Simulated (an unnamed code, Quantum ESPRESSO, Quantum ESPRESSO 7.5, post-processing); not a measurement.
## 1T-CdCl2, 1 layer in a field-effect set-up

Wanted: induced charge and band edges of 1T-CdCl2, 1 layer beside a charged plate.

Program: Quantum ESPRESSO 7.5. Level of theory: plane-wave DFT, PBE, GBRV ultrasoft pseudopotentials (geometry by the unnamed code with PAW datasets; geometry under PBE). Results are calculated unless marked as measured.

Most raw output is cut from this account.

### Step 1. Set-up

The cell holds 3 atoms: 2 Cl and 1 Cd. Its edges and angles: a = 3.910 Å, b = 3.910 Å, c = 23.789 Å, α = 90.0°, β = 90.0°, γ = 120.0°. It derives from CdCl2. Vacuum lies along c.

### Step 2. Geometry from the unnamed code

The geometry comes first, from a plane-wave PAW code, so that the later runs on this slab share one structure.

The input, input.yaml:

```yaml
crystal:
  lattice:
    - [3.91, 0.0, 0.0]
    - [-1.955, 3.3861593288, 0.0]
    - [0.0, 0.0, 23.788854382]
  atoms:
    - { symbol: Cl, position: [0.6666666667, 0.3333333333, 0.462401418] }
    - { symbol: Cd, position: [0.0, 0.0, 0.5] }
    - { symbol: Cl, position: [0.3333333333, 0.6666666667, 0.537598582] }
kpoints:
  mp_grid: { grid: [12, 12, 1] }
hamiltonian:
  xc: pbe
scf:
  occupations: { method: fermi_dirac, width: 0.05 }
  convergence: { dr2_threshold: 1.0e-08 }
efield:
  axis: 3
  dipole_correction: true
  ramp_position: 0.97
  ramp_width: 0.04
relax:
  f_tol: 0.01
  cell: { fix: [c, alpha, beta] }
output:
  write_potential: true
  write_density: true
  volumetric_format: npy
```

The run is started by

```console
> dft run input.yaml --threads 4 --pin off --max-ram 8192MiB --backend cpu --events-out ev --progress --plain --runs-dir out
```

The job ended after 14 s (4 threads of Arm Neoverse V2, shared host; peak memory 0.58 GiB).

The steps of the relaxation:

| step | energy less that of the first step (eV) | largest force component (eV/Å) | pressure (GPa) | volume (Å³) |
| --- | --- | --- | --- | --- |
| 1 | 0.0000 | 3.9774 | 5.19 | 314.96 |
| 2 | -1.3470 | 2.0619 | 2.36 | 322.15 |
| 3 | -1.8809 | 0.7333 | 0.73 | 321.87 |
| 4 | -1.9646 | 0.2428 | -0.33 | 317.26 |
| 5 | -1.9761 | 0.0222 | -0.07 | 316.96 |
| 6 | -1.9767 | 0.0024 | -0.02 | 315.77 |
| 7* | -1.9767 | 0.0024 | -0.02 | 315.77 |

Relaxation steps marked * repeat the geometry before them on a plane-wave basis chosen anew for their cell, so energy and pressure can jump there.

Forces are held to the 6 operations that the run works with; a distortion that breaks them can't arise in this run.

| cell as run | before | after | change |
| --- | --- | --- | --- |
| a (Å) | 3.910 | 3.915 | +0.1 % |
| b (Å) | 3.910 | 3.915 | +0.1 % |

The atoms that moved most (Å, along periodic axes as changes of fractional coordinates times the final cell, across vacuum about the mean position):

| atom | dx | dy | dz | length |
| --- | --- | --- | --- | --- |
| Cl3 | 0.000 | 0.000 | 0.536 | 0.536 |
| Cl1 | 0.000 | 0.000 | -0.536 | 0.536 |

The relaxed structure:

```xyz
3
Lattice="3.9150 0.0000 0.0000 -1.9575 3.3905 0.0000 0.0000 0.0000 23.7889" Properties=species:S:1:pos:R:3
Cl    1.9575    1.1302   10.4637
Cd    0.0000    0.0000   11.8944
Cl    0.0000    2.2603   13.3251
```

Numbers from this step:

* free energy: -10416.7630 eV
* Fermi energy: -3.231 eV
* gap by band count: 3.895 eV
* symmetry operations: 6
* dipole along the normal: -3.91e-6 e·Å
* vacuum level at the upper face over a Fermi level inside the gap: 6.016 eV
* vacuum level at the lower face over a Fermi level inside the gap: 6.016 eV

### Step 3. SCF with pw.x: neutral sheet, no gate

The neutral sheet is the reference for densities and bands.

Level of this step: plane-wave DFT, PBE, GBRV ultrasoft pseudopotentials (Quantum ESPRESSO 7.5).

The input, g0.in:

```
&control
  prefix = 'g0'
  outdir = './out'
  pseudo_dir = './pseudo'
  calculation = 'scf'
  tprnfor = .true.
  tefield = .true.
  dipfield = .true.
/
&system
  ibrav = 0
  nat = 3
  ntyp = 2
  ecutwfc = 40
  ecutrho = 200
  occupations = 'smearing'
  smearing = 'fd'
  degauss = 0.004
  edir = 3
  emaxpos = 0.231812
  eopreg = 0.01
  eamp = 0.0
  nbnd = 19
/
&electrons
  conv_thr = 1e-07
  mixing_beta = 0.4
  electron_maxstep = 120
  mixing_mode = 'local-TF'
/
ATOMIC_SPECIES
  Cl  35.4500  cl_pbe_v1.4.uspp.F.UPF
  Cd  112.4140  cd_pbe_v1.uspp.F.UPF
CELL_PARAMETERS angstrom
  3.91500282318327 0.00000000000000 -0.00000000000000
  -1.95750141159163 3.39049190076451 0.00000000000000
  -0.00000000000000 0.00000000000000 23.78885438200000
ATOMIC_POSITIONS crystal
  Cl  0.666666666667 0.333333333333 0.439858430575
  Cd  -0.000000000000 -0.000000000000 0.499999984735
  Cl  0.333333333333 0.666666666667 0.560141584690
K_POINTS automatic
  12 12 1 0 0 0
```

The run is started by

```console
> OMP_NUM_THREADS=1 mpirun -n 4 pw.x -nk 4 -in g0.in > g0.out
```

Numbers from this step:

```
free energy                          : -2470.0819 eV
Fermi energy                         : -3.779 eV
dipole along the normal              : 4.16e-5 e·Å
valence top, on the run's zero       : -5.457 eV
conduction bottom, on the run's zero : -1.583 eV
gap by band count                    : 3.874 eV
```

The run needed 15 iterations to bring the estimated error under 1e-07 Ry.

### Step 4. Density by pp.x

plot_num = 0 writes the valence density.

The input, g0.rho.in:

```
&inputpp
  prefix = 'g0'
  outdir = './out'
  filplot = 'g0.rho.dat'
  plot_num = 0
/
```

The run is started by

```console
> OMP_NUM_THREADS=1 mpirun -n 4 pp.x -in g0.rho.in > g0.rho.out
```

Numbers from this step:

```
electrons by integration : 26.00 e
```

Mean over planes. Table of valence density, planar mean by z:

| z (Å) | valence density, planar mean (e/Å³) |
| --- | --- |
| 7.0 | 2.1e-5 |
| 7.5 | 1.1e-4 |
| 8.0 | 5.6e-4 |
| 8.5 | 0.00295 |
| 9.0 | 0.0162 |
| 9.5 | 0.0864 |
| 10.0 | 0.299 |
| 10.5 | 0.366 |
| 11.0 | 0.373 |
| 11.5 | 0.608 |
| 12.0 | 0.737 |
| 12.5 | 0.420 |
| 13.0 | 0.393 |
| 13.5 | 0.356 |
| 14.0 | 0.199 |
| 14.5 | 0.0433 |
| 15.0 | 0.00784 |
| 15.5 | 0.00146 |
| 16.0 | 2.8e-4 |
| 16.5 | 5.3e-5 |

Valence density in the ca plane at fractional y = 0.333, with atoms of Cl within 0.2 Å of it. It is the smooth field of the valence electrons, not physical close to the nuclei.

Ten steps, logarithmic in the rise over the least value, from '0' (0.0 e/Å³) to '9' (1.6 e/Å³), each cell a mean:
```
00000000000000001356776543344321000000000000
00000000000000012479998643222211000000000000
00000000000000013589799753211100000000000000
00000000000000013689699753211100000000000000
00000000000000012579998643222110000000000000
00000000000000001357776544333321000000000000
00000000000000000134555555555542100000000000
00000000000000000012334556666643100000000000
00000000000000000012234556666643100000000000
00000000000000000124444555555542100000000000
```
Columns run along c (16.0 Å, from fractional 0.13 to 0.81 of the cell), rows up along a (3.9 Å). Atoms in or near the plane, at fractional coordinates: Cl at (0.44, 0.67).

### Step 5. Electrostatic potential

The neutral sheet's potential is written as the reference.

The input, g0.pot.in:

```
&inputpp
  prefix = 'g0'
  outdir = './out'
  filplot = 'g0.pot.dat'
  plot_num = 11
/
```

The run is started by

```console
> OMP_NUM_THREADS=1 mpirun -n 4 pp.x -in g0.pot.in > g0.pot.out
```

### Step 6. Bands along a path: neutral sheet, no gate

The density is frozen and the levels are solved along a path.

g0.bands.in, as its differences from the input of step 3:

```diff
@@ -1,7 +1,6 @@
 &control
-  prefix = 'g0'
+  prefix = 'g0.bands'
   outdir = './out'
   pseudo_dir = './pseudo'
-  calculation = 'scf'
-  tprnfor = .true.
+  calculation = 'bands'
   tefield = .true.
@@ -41,3 +40,7 @@
   Cl  0.333333333333 0.666666666667 0.560141584690
-K_POINTS automatic
-  12 12 1 0 0 0
+K_POINTS crystal_b
+4
+  0.0000000000 0.0000000000 0.0000000000 14
+  0.5000000000 0.0000000000 0.0000000000 14
+  0.3333333333 0.3333333333 0.0000000000 14
+  0.0000000000 0.0000000000 0.0000000000 1
```

The run is started by

```console
> cp -r out/g0.save out/g0.bands.save
> cp out/g0.xml out/g0.bands.xml
> OMP_NUM_THREADS=1 mpirun -n 4 pw.x -nk 4 -in g0.bands.in > g0.bands.out
```

This step gave:

* valence top, on the run's zero: -5.458 eV
* conduction bottom, on the run's zero: -1.584 eV

Band numbers count within the set of bands kept for display. Electronic bands along the path, in eV, zero at the highest filled level of the SCF mesh; v1 is the highest filled band, c1 the lowest empty one:

| point | v4 | v3 | v2 | v1 | c1 | c2 |
| --- | --- | --- | --- | --- | --- | --- |
| Γ | -0.52 | -0.52 | 0.00 | 0.00 | 3.87 | 6.22 |
| halfway | -0.93 | -0.79 | -0.30 | -0.02 | 4.80 | 7.13 |
| M | -1.33 | -1.08 | -0.11 | -0.03 | 4.77 | 7.12 |
| halfway | -1.61 | -1.19 | -0.22 | -0.11 | 5.05 | 7.75 |
| K | -1.88 | -1.54 | -0.21 | -0.21 | 5.28 | 8.65 |
| halfway | -1.36 | -0.68 | -0.26 | -0.17 | 4.97 | 7.77 |
| Γ | -0.52 | -0.52 | 0.00 | 0.00 | 3.87 | 6.22 |

Along this path the valence top lies at Γ and the conduction bottom at Γ. The valence levels at Γ and M lie only 0.03 eV apart, so strain, functional or spin-orbit coupling can change their order.

### Step 7. Ground state: charge -0.053 e against a gate

gate = .true. adds a charged plate at zgate that balances tot_charge; a barrier (block_1 to block_2, block_height) keeps the electrons off it, and dipfield leaves the far side free of field. Negative tot_charge adds electrons. The total energies that the log prints beside a gate are not used here.

g1.in, as its differences from the input of step 3:

```diff
@@ -1,3 +1,3 @@
 &control
-  prefix = 'g0'
+  prefix = 'g1'
   outdir = './out'
@@ -8,2 +8,3 @@
   dipfield = .true.
+  gate = .true.
 /
@@ -22,2 +23,8 @@
   eamp = 0.0
+  zgate = 0.243812
+  block = .true.
+  block_1 = 0.159739
+  block_2 = 0.327885
+  block_height = 2.0
+  tot_charge = -0.053
   nbnd = 19
@@ -29,2 +36,3 @@
   mixing_mode = 'local-TF'
+  startingpot = 'file'
 /
```

The run is started by

```console
> cp -r out/g0.save out/g1.save
> OMP_NUM_THREADS=1 mpirun -n 4 pw.x -nk 4 -in g1.in > g1.out
```

This step gave:

- Fermi energy: -1.224 eV

The run needed 14 iterations to bring the estimated error under 1e-07 Ry.

### Step 8. Density by pp.x

The input, g1.rho.in:

```
&inputpp
  prefix = 'g1'
  outdir = './out'
  filplot = 'g1.rho.dat'
  plot_num = 0
/
```

The run is started by

```console
> OMP_NUM_THREADS=1 mpirun -n 4 pp.x -in g1.rho.in > g1.rho.out
```

Read from the output:

```
electrons by integration : 26.05 e
```

The density integrates to 26.053 electrons, as the 26.05 of the input ask.

### Step 9. Electrostatic potential

The potential should show the barrier, the kink at the plate, the step of the dipole correction and a flat far side.

The input, g1.pot.in:

```
&inputpp
  prefix = 'g1'
  outdir = './out'
  filplot = 'g1.pot.dat'
  plot_num = 11
/
```

The run is started by

```console
> OMP_NUM_THREADS=1 mpirun -n 4 pp.x -in g1.pot.in > g1.pot.out
```

Electrostatic potential energy of an electron, with the sawtooth; zero at the Fermi level. Table of potential energy, planar mean by z:

z (Å), potential energy, planar mean (eV) and a bar from the least value:
```
        0        4.1 #########
        1        4.1 #########
        2        4.1 #########
        3        4.1 #########
        4       25.7 ##########################
        5       31.3 ##############################
        6       28.4 ############################
        7       29.1 ############################
        8        2.6 ########
        9        3.1 #########
       10       -3.3 ####
       11       -5.6 ##
       12       -8.1 
       13       -8.0 
       14        0.5 #######
       15        4.0 #########
       16        4.1 #########
       17        4.1 #########
       18        4.1 #########
       19        4.1 #########
       20        4.1 #########
       21        4.1 #########
       22        4.1 #########
       23        4.1 #########
```

### Step 10. Induced charge

Planar mean against z:

| z (Å) | planar mean (e/Å³) |
| --- | --- |
| 5 | -3.5e-8 |
| 6 | -8.2e-7 |
| 7 | -1.9e-5 |
| 8 | 1.8e-5 |
| 9 | 0.00132 |
| 10 | 0.00179 |
| 11 | 5.0e-4 |
| 12 | 2.1e-4 |
| 13 | 4.8e-4 |
| 14 | -8.3e-5 |
| 15 | 5.9e-5 |
| 16 | 1.8e-5 |
| 17 | 3.1e-6 |
| 18 | 4.5e-7 |
| 19 | 6.3e-8 |

The running integral, electrons below z by z:

z (Å), running integral, electrons below z (e/Å²) and a bar from the least value:
```
      6.0    0.00000 
      6.5    0.00000 
      7.0   -0.00001 
      7.5   -0.00003 
      8.0   -0.00005 
      8.5    0.00006 #
      9.0    0.00052 ####
      9.5    0.00156 ############
     10.0    0.00271 ####################
     10.5    0.00324 ########################
     11.0    0.00356 ###########################
     11.5    0.00354 ###########################
     12.0    0.00351 ##########################
     12.5    0.00367 ############################
     13.0    0.00393 ##############################
     13.5    0.00398 ##############################
     14.0    0.00392 #############################
     14.5    0.00392 #############################
     15.0    0.00395 ##############################
     15.5    0.00397 ##############################
     16.0    0.00398 ##############################
     16.5    0.00399 ##############################
     17.0    0.00399 ##############################
     17.5    0.00399 ##############################
     18.0    0.00399 ##############################
     18.5    0.00399 ##############################
     19.0    0.00399 ##############################
     19.5    0.00399 ##############################
     20.0    0.00399 ##############################
     20.5    0.00399 ##############################
     21.0    0.00399 ##############################
     21.5    0.00399 ##############################
     22.0    0.00399 ##############################
     22.5    0.00399 ##############################
     23.0    0.00399 ##############################
     23.5    0.00399 ##############################
```

### Step 11. Self-consistent run: charge 0.053 e against a gate

g2.in, as its differences from the input of step 7:

```diff
@@ -1,3 +1,3 @@
 &control
-  prefix = 'g1'
+  prefix = 'g2'
   outdir = './out'
@@ -28,3 +28,3 @@
   block_height = 2.0
-  tot_charge = -0.053
+  tot_charge = 0.053
   nbnd = 19
```

The run is started by

```console
> cp -r out/g1.save out/g2.save
> OMP_NUM_THREADS=1 mpirun -n 4 pw.x -nk 4 -in g2.in > g2.out
```

Numbers from this step:

- Fermi energy: -5.521 eV

### Step 12. Density by pp.x

The input, g2.rho.in:

```
&inputpp
  prefix = 'g2'
  outdir = './out'
  filplot = 'g2.rho.dat'
  plot_num = 0
/
```

The run is started by

```console
> OMP_NUM_THREADS=1 mpirun -n 4 pp.x -in g2.rho.in > g2.rho.out
```

Numbers from this step:

```
electrons by integration : 25.95 e
```

### Step 13. Potential by pp.x

plot_num = 11 writes the bare and Hartree potential. It leaves out exchange and correlation, which fade slowly, so it flattens close to the surface.

The input, g2.pot.in:

```
&inputpp
  prefix = 'g2'
  outdir = './out'
  filplot = 'g2.pot.dat'
  plot_num = 11
/
```

The run is started by

```console
> OMP_NUM_THREADS=1 mpirun -n 4 pp.x -in g2.pot.in > g2.pot.out
```

### Step 14. Band structure: charge 0.053 e against a gate

g2.bands.in, as its differences from the input of step 6:

```diff
@@ -1,3 +1,3 @@
 &control
-  prefix = 'g0.bands'
+  prefix = 'g2.bands'
   outdir = './out'
@@ -7,2 +7,3 @@
   dipfield = .true.
+  gate = .true.
 /
@@ -21,2 +22,8 @@
   eamp = 0.0
+  zgate = 0.243812
+  block = .true.
+  block_1 = 0.159739
+  block_2 = 0.327885
+  block_height = 2.0
+  tot_charge = 0.053
   nbnd = 19
```

The run is started by

```console
> cp -r out/g2.save out/g2.bands.save
> cp out/g2.xml out/g2.bands.xml
> OMP_NUM_THREADS=1 mpirun -n 4 pw.x -nk 4 -in g2.bands.in > g2.bands.out
```

Read from the output:

| Quantity | Value |
| --- | --- |
| valence top, on the run's zero | -5.658 eV |
| conduction bottom, on the run's zero | -1.745 eV |
| gap by band count | 3.912 eV |

Band numbers count within the set of bands kept for display. Electronic bands along the path, in eV, zero at the Fermi level; v1 is the highest filled band, c1 the lowest empty one:

| point | v4 | v3 | v2 | v1 | c1 | c2 |
| --- | --- | --- | --- | --- | --- | --- |
| Γ | -0.68 | -0.62 | -0.14 | -0.14 | 3.78 | 6.14 |
| halfway | -1.08 | -0.92 | -0.41 | -0.16 | 4.67 | 7.07 |
| M | -1.48 | -1.21 | -0.23 | -0.17 | 4.64 | 7.03 |
| halfway | -1.75 | -1.32 | -0.35 | -0.23 | 4.92 | 7.66 |
| K | -2.00 | -1.67 | -0.36 | -0.30 | 5.14 | 8.54 |
| halfway | -1.49 | -0.82 | -0.39 | -0.29 | 4.84 | 7.62 |
| Γ | -0.68 | -0.62 | -0.14 | -0.14 | 3.78 | 6.14 |

Along this path the valence top lies at Γ and the conduction bottom at Γ. The valence levels at Γ and M lie only 0.03 eV apart, so strain, functional or spin-orbit coupling can change their order.

### Step 15. Induced charge

The planar mean by z:

| z (Å) | planar mean (e/Å³) |
| --- | --- |
| 5 | -3.4e-8 |
| 6 | -8.3e-7 |
| 7 | -2.0e-5 |
| 8 | -2.1e-4 |
| 9 | -0.00124 |
| 10 | -0.00181 |
| 11 | -1.9e-4 |
| 12 | -3.5e-5 |
| 13 | -3.1e-4 |
| 14 | -2.5e-5 |
| 15 | 1.5e-5 |
| 16 | 1.6e-6 |
| 17 | 1.2e-7 |

Running integral, electrons below z against z:

| z (Å) | running integral, electrons below z (e/Å²) |
| --- | --- |
| 6 | -3.1e-7 |
| 7 | -7.4e-6 |
| 8 | -1.1e-4 |
| 9 | -7.5e-4 |
| 10 | -0.00279 |
| 11 | -0.00377 |
| 12 | -0.00356 |
| 13 | -0.00378 |
| 14 | -0.00402 |
| 15 | -0.00400 |
| 16 | -0.00399 |
| 17 | -0.00399 |
| 18 | -0.00399 |
| 19 | -0.00399 |
| 20 | -0.00399 |
| 21 | -0.00399 |
| 22 | -0.00399 |
| 23 | -0.00399 |

### Step 16. Ground state: charge -0.1324 e against a gate

g3.in, as its differences from the input of step 11:

```diff
@@ -1,3 +1,3 @@
 &control
-  prefix = 'g2'
+  prefix = 'g3'
   outdir = './out'
@@ -28,3 +28,3 @@
   block_height = 2.0
-  tot_charge = 0.053
+  tot_charge = -0.1324
   nbnd = 19
```

The run is started by

```console
> cp -r out/g2.save out/g3.save
> OMP_NUM_THREADS=1 mpirun -n 4 pw.x -nk 4 -in g3.in > g3.out
```

Numbers from this step:

```
Fermi energy : -0.722 eV
```

### Step 17. Valence density

The input, g3.rho.in:

```
&inputpp
  prefix = 'g3'
  outdir = './out'
  filplot = 'g3.rho.dat'
  plot_num = 0
/
```

The run is started by

```console
> OMP_NUM_THREADS=1 mpirun -n 4 pp.x -in g3.rho.in > g3.rho.out
```

Read from the output:

* electrons by integration: 26.13 e

### Step 18. Electrostatic potential

The input, g3.pot.in:

```
&inputpp
  prefix = 'g3'
  outdir = './out'
  filplot = 'g3.pot.dat'
  plot_num = 11
/
```

The run is started by

```console
> OMP_NUM_THREADS=1 mpirun -n 4 pp.x -in g3.pot.in > g3.pot.out
```

Each curve counts from the Fermi level of its own run.

The potential energy (4.0×10¹³ electrons per cm²) oscillates, so the rows of the table below give means over windows of 1 Å about each position, cut where the curve ends. Its maxima inside the range that stand out by 2 % of the span (Å: eV): 5.4: 31.3, 7.5: 29.5, 11.1: -5.10, 12.7: -4.98. Its minima: 5.8: 28.3, 10.5: -10.9, 11.9: -8.26, 13.3: -10.7.

The runs together. The potential energy by z; means over each step:

| z (Å) | 4.0×10¹³ electrons per cm² (eV) | 4.0×10¹³ holes per cm² (eV) | 1.00×10¹⁴ electrons per cm² (eV) |
| --- | --- | --- | --- |
| 0 | 4.13 | 7.82 | 4.06 |
| 1 | 4.13 | 7.82 | 4.06 |
| 2 | 4.13 | 7.82 | 4.06 |
| 3 | 4.13 | 7.82 | 4.06 |
| 4 | 20.0 | 23.6 | 19.9 |
| 5 | 31.3 | 35.0 | 31.3 |
| 6 | 28.9 | 37.4 | 25.3 |
| 7 | 29.1 | 37.1 | 26.0 |
| 8 | 7.53 | 14.0 | 5.49 |
| 9 | 2.94 | 8.10 | 1.88 |
| 10 | -3.93 | 0.343 | -4.40 |
| 11 | -7.11 | -3.13 | -7.38 |
| 12 | -7.33 | -3.48 | -7.49 |
| 13 | -7.80 | -4.08 | -7.90 |
| 14 | -0.857 | 2.84 | -0.947 |
| 15 | 3.92 | 7.62 | 3.85 |
| 16 | 4.12 | 7.81 | 4.05 |
| 17 | 4.13 | 7.81 | 4.06 |
| 18 | 4.13 | 7.82 | 4.06 |
| 19 | 4.13 | 7.82 | 4.06 |
| 20 | 4.13 | 7.82 | 4.06 |
| 21 | 4.13 | 7.82 | 4.06 |
| 22 | 4.13 | 7.82 | 4.06 |
| 23 | 4.13 | 7.82 | 4.06 |

(Continued in part 2 of 2.)

[Logs are printed without paths, hosts, clocks, repeated set-up lines and the standing remarks that a program may print on its own settings, such as how far it seeks lower states.]

[Hosts, paths, dates, database ids (printed as entryN), source tags and the programs' standing remarks are cut or masked in the printed files.]

[Maps of the electrostatic potential energy from the unnamed code leave out the sawtooth potential of an applied field or a dipole correction, so their vacuum need not be flat; planar profiles and work functions include it.]
